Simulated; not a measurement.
# Stack of 1T-CdCl2 under alpha-Al2Se3 ferroelectric layer, shifted by two thirds of the diagonal in a perpendicular field, part 2 of 2

What dipole does a perpendicular field induce in the stack of 1T-CdCl2 under alpha-Al2Se3 ferroelectric layer, shifted by two thirds of the diagonal, and does the gap follow? A positive field points along +c.

Plane-wave DFT, PBE-D3(BJ), built-in PAW.

So far. Step 2 (Relaxing the slab): The lattice constant a goes from 3.850 to 3.768 Å.

## 3. Single point, field 0, start network

A sawtooth potential applies the field, turning back in the middle of the vacuum. With the dipole correction the typed value is the field outside the slab. The induced dipole is small, so the SCF threshold is tight.

The cell differs from the one that the last finished run ended in (c 54.001 → 30.337 Å).

input.yaml

```yaml
crystal:
  lattice:
    - [3.7682112958, 0.0, 0.0]
    - [-1.8841056479, 3.263366709, 0.0]
    - [0.0, 0.0, 30.3372578386]
  atoms:
    - { symbol: Cl, position: [0.6666666667, 0.3333333333, 0.2966649144] }
    - { symbol: Cd, position: [0.0, 0.0, 0.346000928] }
    - { symbol: Cl, position: [0.3333333333, 0.6666666667, 0.3951016354] }
    - { symbol: Se, position: [0.6666666667, 0.3333333333, 0.4981441324] }
    - { symbol: Al, position: [0.0, 0.0, 0.5352560311] }
    - { symbol: Se, position: [0.0, 0.0, 0.6114842103] }
    - { symbol: Al, position: [0.3333333333, 0.6666666667, 0.6630533044] }
    - { symbol: Se, position: [0.6666666667, 0.3333333333, 0.7033350856] }
kpoints:
  mp_grid: { grid: [12, 12, 1] }
  band_path:
    path: [[0, 0, 0], [0.5, 0, 0], [0.33333333, 0.33333333, 0], [0, 0, 0]]
    npoints: 16
hamiltonian:
  xc: pbe
  dispersion: d3bj
scf:
  occupations: { method: fermi_dirac, width: 0.02585 }
  convergence: { dr2_threshold: 1.0e-10 }
efield:
  axis: 3
  dipole_correction: true
  ramp_position: 0.97
  ramp_width: 0.06
  amplitude: 0
output:
  dos: { projected: true, e_range: [-6, 5] }
  write_potential: true
  write_density: true
  volumetric_format: npy
  elf: true
```

Command:

```bash
$ dft run input.yaml --threads 4 --pin off --max-ram 8192MiB --backend cpu --events-out ev --progress --plain --runs-dir out
```

Numbers of over 12 decimals in the logs are rounded to 6 here.

Output:

```text
[...]
Crystal: 8 atoms, lattice volume = 373.059 Å³
Basis set: ecut = 420 eV, 7361 PW (Γ)
Bands: 53, of which v1, the nominal top of the filled ones, is band 44 counted from 1 (43 counted from 0)
Symmetry: 6 space group operations
[...]
k-points: 19 of 144 (time reversal used)
[...]
SCF iter   1: F=—  HF=-27905.180627 eV  |F-HF|=—  |Δ(HF+E_count)|=         —  Δρ=1.82e-3  dr2=3.74e-1  ethr=1.77e-3  p=0.042 e·Å  D=2.04e-2 V/Å  ΔV_dip=-0.62 eV  dr2_dipole=2.27e-1  V_vac-E_F(+/−)=5.11/5.73 eV  ⟨swp⟩=11.0  Hψ=4833  notcnv=0  defer=1
efield: sawtooth ramp at fractional position 0.9700 (set: `efield.ramp_position`, or a place that a band, a saddle search or an elastic batch's reference lends), width 0.0600; the density the first Hamiltonian is built on has a dipole p = 0.042 e·Å; the dipole correction subtracts the counter field D = 2.04e-2 V/Å, which shifts the + side's vacuum level by -0.62 eV against the − side's; the planar-averaged density in the ramp window peaks in size at 6.8e-6 e/Å³
[...]
SCF iter   2: F=—  HF=-27905.147360 eV  |F-HF|=—  |Δ(HF+E_count)|=   3.33e-2  Δρ=3.13e-3  dr2=3.61e-1  ethr=4.25e-4  p=-0.148 e·Å  D=-7.18e-2 V/Å  ΔV_dip=2.18 eV  dr2_dipole=7.59e-2  V_vac-E_F(+/−)=6.35/4.17 eV  ⟨swp⟩=3.6  Hψ=1436  notcnv=0  defer=62
[...]
SCF iter  12: F=-27905.100950 eV  HF=-27905.100950 eV  |F-HF|=2.91e-11  |Δ(HF+E_count)|=  1.16e-10  Δρ=5.67e-8  dr2=2.46e-11  ethr=1.00e-12  p=-0.121 e·Å  D=-5.88e-2 V/Å  ΔV_dip=1.78 eV  dr2_dipole=5.47e-12  V_vac-E_F(+/−)=6.04/4.26 eV  ⟨swp⟩=19.3  Hψ=4550  notcnv=0
SCF 1 converged in 12 iterations: F = -27905.100950 eV  dr2 = 2.46e-11
[...]
NSCF: frozen V_eff on 49 k-points
efield: sawtooth ramp at fractional position 0.9700 (kept from the solve that this one continues, or follows in the run), width 0.0600; the density the first Hamiltonian is built on has a dipole p = -0.121 e·Å; the dipole correction subtracts the counter field D = -5.88e-2 V/Å, which shifts the + side's vacuum level by +1.78 eV against the − side's; the planar-averaged density in the ramp window peaks in size at 5.0e-6 e/Å³
[...]
SCF converged after 12 iterations
Free energy (F): -27905.100950 eV
[...]
Internal energy: -27905.100950 eV  (E = F + TS)
E sigma→0 (E₀):  -27905.100950 eV
Fermi energy:    1.173871 eV
Dipole field:    D = -0.058808 V/Å  (p = -0.121243 e·Å, saw-weighted, corrected)
Work function:   Φ+ = 6.0440 eV   Φ− = 4.2599 eV
Levels:          The Fermi level and band energies are counted from a zero that moves with the ramp; work functions are not
[...]
--- Band table (eV; the first three rows and the last of 19) ---
  k-point 0: bands = [... 40 lower, 0.2553, 0.2553, 0.6776, 0.6776, 1.5576, 2.6624, 3.7827, 3.9273, ... 5 higher]
  k-point 1: bands = [... 40 lower, -0.0677, 0.0575, 0.3575, 0.7304, 1.7589, 3.0592, 4.0859, 4.2330, ... 5 higher]
  k-point 2: bands = [... 40 lower, -0.4430, -0.3105, -0.0060, 0.7185, 2.1664, 3.4969, 4.2388, 4.6270, ... 5 higher]
  k-point 18: bands = [... 40 lower, -2.0022, -1.8315, -1.1871, 0.3846, 2.8082, 2.9612, 4.0133, 5.4388, ... 5 higher]
```

Elapsed: 46 s, on 4 threads of AMD EPYC (Zen 3), shared host; peak memory 1.2 GiB; 2.9 min of CPU time.

Numbers from this step:

```
dipole along the normal            : -0.1212 e·Å
gap along the path                 : 0.8178 eV
smallest direct gap along the path : 0.8800 eV
step between the vacuum levels     : 1.784 eV
ionisation energy, upper face      : 6.478 eV
electron affinity, upper face      : 5.660 eV
ionisation energy, lower face      : 4.694 eV
gap, the smaller of path and mesh  : 0.8178 eV
```

Running mean over a fixed 2.7 Å (it still follows the layers) of the planar mean; the ramp of the sawtooth is left out. The electron's electrostatic potential energy less the Fermi level by z:

z (Å), electron's electrostatic potential energy less the Fermi level (eV) and a bar from the least value:
```
        4       4.26 ##########################
        5       4.26 ##########################
        6       4.24 #########################
        7       3.81 ########################
        8       0.42 ################
        9      -3.18 #######
       10      -5.84 
       11      -5.86 
       12      -3.21 #######
       13      -0.14 ##############
       14       0.30 ################
       15      -3.16 #######
       16      -4.17 ####
       17      -2.24 #########
       18      -1.28 ############
       19      -2.46 #########
       20      -3.52 ######
       21      -2.50 ########
       22       0.84 #################
       23       4.41 ##########################
       24       5.94 ##############################
       25       6.04 ##############################
       26       6.04 ##############################
       27       6.04 ##############################
```

The density of states has structure finer than the step of the table below, so its rows give means over 0.2 eV, whole bins alone (the curve runs from -6 to 2.38 eV). Peaks (eV: height): -5.94: 6.41, -5.15: 10.7, -4.59: 13.8, -4.10: 12.4, -3.90: 15.0, -1.26: 7.94, -0.93: 15.3.

The density of states by energy, zero at the Fermi level of the run, which the smearing sets inside the gap; means over each step:

energy (eV), density of states (states/eV a cell) and a bar:
```
     -5.8        3.9 ###########
     -5.6        3.5 ##########
     -5.4        4.0 ###########
     -5.2        6.6 ##################
     -5.0        5.8 ################
     -4.8        4.5 ############
     -4.6        9.1 #########################
     -4.4        5.2 ##############
     -4.2        6.4 #################
     -4.0       10.9 ##############################
     -3.8       10.8 ##############################
     -3.6        4.4 ############
     -3.4        2.3 ######
     -3.2        3.5 ##########
     -3.0        3.4 #########
     -2.8        4.3 ############
     -2.6        3.3 #########
     -2.4        2.8 ########
     -2.2        2.5 #######
     -2.0        2.2 ######
     -1.8        2.1 ######
     -1.6        2.4 #######
     -1.4        2.9 ########
     -1.2        4.6 #############
     -1.0        4.6 #############
     -0.8        4.8 #############
     -0.6        1.6 ####
     -0.4        0.6 ##
     -0.2        0.0 
      0.0        0.0 
      0.2        0.0 
      0.4        0.1 
      0.6        0.3 #
      0.8        0.4 #
      1.0        0.7 ##
      1.2        2.4 #######
      1.4        4.6 #############
      1.6        3.2 #########
      1.8        2.6 #######
      2.0        2.8 ########
      2.2        2.5 #######
```

Projected DOS per atom over height of the atomic layer and energy from the Fermi level. Layers: Cl Cd Cl Se Al Se Al Se from below.

Ten even steps from '_' (0.00 states/eV) to '@' (3.40 states/eV), each cell a mean:
```
______..--__..__
______..::__..__
..**..__________
__..____________
________________
________________
________________
______________..
__________++__##
__________::__**
__________::__--
__________::__::
______..__--..::
______==__--..::
______==__......
____..==..____..
@@..@@==..::....
++__==::__..____
==__==--..--....
**__##..________
--__--__________
::__--____..::..
```
Columns: height of the atomic layer (Å) from 9 to 21.3 (not evenly spaced); rows upwards: energy from the Fermi level (eV) from -5.96 to 2.32.

The electronic bands at the labelled points (eV, zero at the Fermi level of the run, which the smearing sets inside the gap):

| point | band 41 | band 42 | band 43 | band 44 | band 45 | band 46 | band 47 | band 48 |
| --- | --- | --- | --- | --- | --- | --- | --- | --- |
| Γ | -0.92 | -0.92 | -0.50 | -0.50 | 0.38 | 1.49 | 2.61 | 2.75 |
| halfway | -2.18 | -1.85 | -1.22 | -0.57 | 1.29 | 2.01 | 2.71 | 3.30 |
| M | -2.83 | -2.41 | -1.24 | -0.86 | 1.04 | 1.34 | 1.74 | 2.29 |
| halfway | -3.02 | -2.84 | -1.81 | -0.89 | 1.43 | 1.84 | 2.53 | 3.24 |
| K | -3.18 | -3.01 | -2.36 | -0.79 | 1.63 | 1.79 | 2.84 | 4.26 |
| halfway | -2.99 | -1.64 | -1.31 | -1.01 | 1.47 | 2.70 | 3.04 | 3.72 |
| Γ | -0.92 | -0.92 | -0.50 | -0.50 | 0.38 | 1.49 | 2.61 | 2.75 |

ELF in the ca plane at fractional y = 1.000, with atoms of Cd and Al and Se within 0.2 Å of it. It is the smooth field of the valence electrons, not physical close to the nuclei.

Values, 6 rows by 16 columns, each cell a mean:
```
0.02 0.08 0.45 0.47 0.09 0.02 0.03 0.25 0.17 0.54 0.67 0.64 0.30 0.08 0.05 0.01
0.22 0.38 0.18 0.18 0.37 0.14 0.18 0.58 0.62 0.38 0.65 0.72 0.33 0.50 0.41 0.13
0.49 0.73 0.27 0.25 0.72 0.31 0.34 0.69 0.59 0.13 0.17 0.26 0.49 0.82 0.71 0.34
0.44 0.67 0.22 0.21 0.66 0.28 0.30 0.68 0.61 0.18 0.32 0.41 0.44 0.77 0.66 0.29
0.12 0.23 0.24 0.24 0.22 0.08 0.12 0.48 0.52 0.47 0.72 0.77 0.30 0.33 0.26 0.07
0.01 0.08 0.53 0.55 0.08 0.01 0.02 0.18 0.11 0.54 0.61 0.52 0.30 0.04 0.02 0.01
```
Columns run along c (16.0 Å, from fractional 0.25 to 0.78 of the cell), rows up along a (3.8 Å). Atoms in or near the plane, at fractional coordinates: Cd at (0.35, 0.00), Al at (0.54, 0.00), Se at (0.61, 0.00).

Valence density in the ca plane at fractional y = 1.000, with atoms of Cd and Al and Se within 0.2 Å of it. It is the smooth field of the valence electrons, not physical close to the nuclei.

Ten steps, logarithmic in the rise over the least value, from '0' (0 e/Å³) to '9' (22 e/Å³), each cell a mean:
```
00000000000000000000014798620000000000100012
00000000000000000000012566410000000001111111
00000000000000000000111222111000000011111101
00000000000000000001111101111110000111111000
00000000000000000001211000112110000112211000
00000000000000000001111000111110000112211000
00000000000000000001111111111100000011111000
00000000000000000000011344210000000001111111
00000000000000000000013687520000000001110012
00000000000000000000014899730000000000100012
```
Columns run along c (16.0 Å, from fractional 0.06 to 0.59 of the cell), rows up along a (3.8 Å). Atoms in or near the plane, at fractional coordinates: Cd at (0.35, 0.00), Al at (0.54, 0.00).

Electrostatic potential energy in the ca plane at fractional y = 1.000, with atoms of Cd and Al and Se within 0.2 Å of it. With pseudopotentials it is smooth inside the atoms' cores, unlike the true potential.

Ten even steps from '0' (-21 eV) to '9' (6 eV), each cell a mean:
```
99999999998400001689999998741342351353168999
99999999998620004789999998863112574111478999
99999999998865457889999998876556788656788888
99999999988888788888999998777788899988877777
99999999887888888878999987667888999999876676
99999999988888888888999988767888999999877777
99999999988876677888999998777777888878887788
99999999998752125789999998875324686323688889
99999999998510002689999998851221462132278999
99999999998400000589999998741552241464158999
```
Columns run along c (16.0 Å, from fractional 0.18 to 0.71 of the cell; values clipped at the 3rd and 97th percentile), rows up along a (3.8 Å). Atoms in or near the plane, at fractional coordinates: Cd at (0.35, 0.00), Al at (0.54, 0.00), Se at (0.61, 0.00).

The gap is 0.82 eV, with the valence edge 6.48 eV and the conduction edge 5.66 eV under the upper vacuum level.

## 4. Single point, field 0.1 V/Å

input.yaml, as its differences from that of step 3:

```diff
@@ -28,7 +28,6 @@
   dipole_correction: true
-  ramp_position: 0.97
-  ramp_width: 0.06
-  amplitude: 0
+  ramp_position: 0.9637
+  ramp_width: 0.0785
+  amplitude: 0.1
 output:
-  dos: { projected: true, e_range: [-6, 5] }
   write_potential: true
@@ -36,2 +35 @@
   volumetric_format: npy
-  elf: true
```

Output:

```text
[...]
Crystal: 8 atoms, lattice volume = 373.059 Å³
Basis set: ecut = 420 eV, 7361 PW (Γ)
Bands: 53, of which v1, the nominal top of the filled ones, is band 44 counted from 1 (43 counted from 0)
Symmetry: 6 space group operations
[...]
k-points: 19 of 144 (time reversal used)
[...]
k-point 0: bands = [... 40 lower, 0.3355, 0.3355, 0.7717, 0.7717, 1.4674, 2.7006, 3.7338, 3.9609, ... 5 higher]
  k-point 1: bands = [... 40 lower, 0.0213, 0.1406, 0.4485, 0.8216, 1.6641, 3.1012, 4.0007, 4.2987, ... 5 higher]
  k-point 2: bands = [... 40 lower, -0.3590, -0.2258, 0.0883, 0.8078, 2.0691, 3.5428, 4.3058, 4.5494, ... 5 higher]
  k-point 18: bands = [... 40 lower, -1.9164, -1.7817, -1.0993, 0.4793, 2.7143, 3.0267, 4.0642, 5.4495, ... 5 higher]
[key lines of the parts left out:]
SCF converged after 14 iterations
Free energy (F): -27905.092933 eV
Fermi energy:    1.174051 eV
Dipole field:    D = -0.018948 V/Å  (p = -0.039063 e·Å, saw-weighted, corrected)
```

It took 49 s on 4 threads; peak memory 1.1 GiB.

The dipole is -0.0391 e·Å, 0.0822 e·Å from its value without field, and the gap 0.638 eV.

## 5. Atoms held, field -0.1 V/Å

input.yaml, as its differences from that of step 4:

```diff
@@ -30,3 +30,3 @@
   ramp_width: 0.0785
-  amplitude: 0.1
+  amplitude: -0.1
 output:
```

Output:

```text
[...]
Crystal: 8 atoms, lattice volume = 373.059 Å³
Basis set: ecut = 420 eV, 7361 PW (Γ)
Bands: 53, of which v1, the nominal top of the filled ones, is band 44 counted from 1 (43 counted from 0)
Symmetry: 6 space group operations
[...]
k-points: 19 of 144 (time reversal used)
[...]
k-point 0: bands = [... 40 lower, 0.1626, 0.1626, 0.5713, 0.5713, 1.6351, 2.6145, 3.7296, 3.9719, ... 5 higher]
  k-point 1: bands = [... 40 lower, -0.1691, -0.0380, 0.2545, 0.6271, 1.8421, 3.0059, 4.0824, 4.2302, ... 5 higher]
  k-point 2: bands = [... 40 lower, -0.5387, -0.4078, -0.1124, 0.6171, 2.2527, 3.4394, 4.1556, 4.6196, ... 5 higher]
  k-point 18: bands = [... 40 lower, -2.1000, -1.8912, -1.2872, 0.2777, 2.8834, 2.8912, 3.9512, 5.3902, ... 5 higher]
[key lines of the parts left out:]
SCF converged after 14 iterations
Free energy (F): -27905.117175 eV
Fermi energy:    1.161311 eV
Dipole field:    D = -0.098576 V/Å  (p = -0.203230 e·Å, saw-weighted, corrected)
```

Run time: 45 s. Hardware: 4 threads; peak memory 1.1 GiB.

The dipole is -0.203 e·Å, -0.0820 e·Å from its value without field, and the gap 0.997 eV.

## 6. Response, atoms held

This step: plane-wave DFT, PBE-D3(BJ), built-in PAW; response to a field along the normal, atoms held.

The dipoles give the slope, and the difference of two potentials shows where the field is screened.

Numbers from this step:

```
equivalent conductor thickness p/(ε₀AE) : 12.08 Å
distance between the outer atoms        : 12.34 Å
```

Table of dipole of the cell by applied field:

| applied field (V/Å) | dipole of the cell (e·Å) |
| --- | --- |
| -0.1000 | -0.203 |
| 0.0000 | -0.121 |
| 0.1000 | -0.0391 |

Local field over the applied field, running mean. From the potentials at -0.1 and 0.1 V/Å; running mean over 2.8 Å. Local field over applied field against z:

z (Å), local field over applied field and a bar:
```
        5      0.998 ##############################
        6      0.981 #############################
        7      0.860 ##########################
        8      0.582 #################
        9      0.319 ########
       10      0.195 ####
       11      0.193 ####
       12      0.289 #######
       13      0.395 ###########
       14      0.364 ##########
       15      0.200 ####
       16      0.127 ##
       17      0.114 ##
       18      0.079 
       19      0.067 
       20      0.071 
       21      0.136 ##
       22      0.357 #########
       23      0.682 ####################
       24      0.923 ############################
       25      0.990 ##############################
       26      0.999 ##############################
```

Electrons, planar mean, per unit field. Table of induced electron density by z:

| z (Å) | induced electron density (e/Å³ per V/Å) |
| --- | --- |
| 4.5 | 1.0e-6 |
| 5.0 | 4.2e-6 |
| 5.5 | 1.6e-5 |
| 6.0 | 5.8e-5 |
| 6.5 | 2.0e-4 |
| 7.0 | 6.2e-4 |
| 7.5 | 0.00171 |
| 8.0 | 0.00335 |
| 8.5 | 0.00263 |
| 9.0 | 8.3e-4 |
| 9.5 | -1.9e-4 |
| 10.0 | -7.9e-4 |
| 10.5 | 4.0e-5 |
| 11.0 | 7.8e-4 |
| 11.5 | 1.7e-4 |
| 12.0 | -7.7e-4 |
| 12.5 | -0.00237 |
| 13.0 | -0.00212 |
| 13.5 | 5.1e-4 |
| 14.0 | 0.00269 |
| 14.5 | 0.00219 |
| 15.0 | 9.8e-4 |
| 15.5 | 2.6e-4 |
| 16.0 | -0.00158 |
| 16.5 | -0.00100 |
| 17.0 | 0.00127 |
| 17.5 | 0.00109 |
| 18.0 | 2.6e-4 |
| 18.5 | 4.4e-4 |
| 19.0 | -0.00107 |
| 19.5 | -0.00129 |
| 20.0 | 0.00110 |
| 20.5 | 9.9e-4 |
| 21.0 | -6.2e-4 |
| 21.5 | -9.6e-4 |
| 22.0 | -0.00264 |
| 22.5 | -0.00344 |
| 23.0 | -0.00202 |
| 23.5 | -8.6e-4 |
| 24.0 | -3.2e-4 |
| 24.5 | -1.1e-4 |
| 25.0 | -3.5e-5 |
| 25.5 | -1.1e-5 |
| 26.0 | -3.1e-6 |

The smaller of the gaps on the path and on the k-mesh, counted as 0 under 0.03 eV. Gap against applied field:

| applied field (V/Å) | gap (eV) |
| --- | --- |
| -0.1000 | 0.998 |
| 0.0000 | 0.818 |
| 0.1000 | 0.638 |

By hand: between -0.1 and 0.1 V/Å the dipole changes by 0.1642 e·Å, a slope of 0.8208 e·Å²/V. A perfect conductor of thickness t has p = ε₀AEt, so t = 180.95 × 0.8208 / 12.297 = 12.08 Å (e/ε₀ = 180.95 V·Å, A in Å²).

The induced dipole is that of a conductor 12.08 Å thick.

## 7. Outcome

- gap without field: 0.818 eV
- ionisation energy, upper face: 6.48 eV
- electron affinity, upper face: 5.66 eV
- step between the vacuum levels: 1.78 eV
- equivalent conductor thickness, atoms held: 12.1 Å

What this shows: The induced dipole equals that of a perfect conductor 12.08 Å thick, while the outer atoms lie 12.34 Å apart; an out-of-plane ε follows only once a thickness t is chosen, by 1 − 1/ε = 12.08 Å / t. The two faces differ: the vacuum level above lies 1.78 eV higher than the one below. The gap goes from 0.82 eV to 1.00 eV at -0.1 V/Å. With the field reversed the gap is 0.64 eV at 0.1 V/Å. Semilocal functionals give gaps that are too small, and excitons are not included. Spin-orbit coupling is left out, which matters for the bands of elements this heavy.

[Logs are printed without paths, hosts, clocks, repeated set-up lines and the standing remarks that a program may print on its own settings, such as how far it seeks lower states.]

[Hosts, paths, dates, database ids (printed as entryN), source tags and the programs' standing remarks are cut or masked in the printed files.]

[Maps of the electrostatic potential energy from the program leave out the sawtooth potential of an applied field or a dipole correction, so their vacuum need not be flat; planar profiles and work functions include it.]

[The density of states shown here was stored with 400 of the rows of the run's finer table, so its peaks can read low, often by over a quarter, or be missed, and its means over a window can be off by a tenth or more.]
